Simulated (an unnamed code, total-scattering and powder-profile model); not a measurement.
**Reading a pair distribution function**

The sample is crystalline BeAg. Simulated PDF in the usual small-box form: Gaussian pair peaks weighted by bi bj/⟨b⟩² (atomic numbers for X-rays), the baseline −4πρ₀r, resolution damping and a Fourier cut at Qmax. Settings: X-ray weights (bi = Z), Uiso Ag 0.0057, Be 0.0109 Å², Qmax 30 Å⁻¹, Qdamp 0.06 Å⁻¹, Qbroad 0.02 Å⁻¹, δ₂ 2.5 Å², r up to 20.0 Å.

r in Å, G in Å⁻²: 0.90 -0.9, 1.00 -1.0, 1.10 -1.1, 1.20 -1.2, 1.30 -1.3, 1.40 -1.3, 1.50 -1.5, 1.60 -1.5, 1.70 -1.7, 1.80 -1.7, 1.90 -1.9, 2.00 -1.9, 2.10 -2.0, 2.20 -2.1, 2.30 -2.1, 2.40 -1.2, 2.50 0.7, 2.60 0.6, 2.70 -1.0, 2.80 1.4, 2.90 10.3, 3.00 10.0, 3.10 0.7, 3.20 -2.7, 3.30 -3.2, 3.40 -3.2, 3.50 -3.4, 3.60 -3.5, 3.70 -3.5, 3.80 -3.6, 3.90 -3.2, 4.00 0.6, 4.10 11.1, 4.20 14.3, 4.30 4.1, 4.40 -2.9, 4.50 -4.1, 4.60 -4.1, 4.70 -3.1, 4.80 -1.0, 4.90 1.1, 5.00 4.0, 5.10 6.2, 5.20 1.9, 5.30 -3.2, 5.40 -4.9, 5.50 -5.1, 5.60 -5.1, 5.70 -4.2, 5.80 -1.3, 5.90 0.9, 6.00 -1.7, 6.10 -4.5, 6.20 -5.0, 6.30 -3.4, 6.40 1.2, 6.50 11.5, 6.60 17.1, 6.70 7.4, 6.80 -3.0, 6.90 -5.7, 7.00 -4.2, 7.10 3.6, 7.20 12.7, 7.30 8.6, 7.40 -1.4, 7.50 -4.5, 7.60 -3.7, 7.70 -3.5, 7.80 -5.0, 7.90 -6.3, 8.00 -6.8, 8.10 -6.4, 8.20 -3.7, 8.30 0.4, 8.40 -0.1, 8.50 -3.6, 8.60 -2.9, 8.70 4.2, 8.80 13.2, 8.90 10.7, 9.00 -0.4, 9.10 -4.9, 9.20 -0.6, 9.30 5.9, 9.40 3.3, 9.50 -3.0, 9.60 -2.6, 9.70 3.8, 9.80 5.9, 9.90 -0.7, 10.00 -5.9, 10.10 -5.7, 10.20 -4.1, 10.30 -4.5, 10.40 -4.3, 10.50 0.4, 10.60 5.5, 10.70 2.6, 10.80 -2.6, 10.90 2.3, 11.00 12.5, 11.10 10.5, 11.20 0.8, 11.30 -3.3, 11.40 -5.0, 11.50 -7.0, 11.60 -8.0, 11.70 -7.1, 11.80 -6.3

**Question.** Assign the peaks at low r and give the coordination.

| maximum (Å) | G (Å⁻²) | heaviest pairs near it |
| --- | --- | --- |
| 2.55 | 1.0 | Ag–Be 2.554 Å, 8 per Ag on average |
| 2.95 | 12.1 | Ag–Ag 2.949 Å, 6 per Ag on average |
| 4.17 | 15.1 | Ag–Ag 4.170 Å, 12 per Ag on average |

Weights bi bj/⟨b⟩² an atom pair: Ag–Ag 3.40, Ag–Be 0.29, Be–Be 0.02.

Further pairs under 3.3 Å, not among the heaviest above: Be–Be 2.949 Å, 6 per Be.

Below the shortest distance G follows −4πρ₀r with ρ₀ = 0.0780 Å⁻³, a slope of -0.980 Å⁻³. The cut at Qmax adds ripples of period 2π/Qmax = 0.21 Å.

The structure:

Space group Pm-3m (no. 221), a = 2.9489 Å.

```
site  atom    x    y    z
  1a    Ag    0    0    0
  1b    Be  1/2  1/2  1/2
```

A made-up structure: cell and coordinates come from a PBE relaxation of a made-up starting structure.

Run time: 1.3 s on 4 threads of Arm Neoverse V2, shared host (unnamed code, cell relaxation, PBE, BeAg, 2 atoms, k-mesh 9×9×9, cutoff 420 eV).

[Logs are printed without paths, hosts, clocks, repeated set-up lines and the standing remarks that a program may print on its own settings, such as how far it seeks lower states.]

[A formula made up here can match a known compound.]
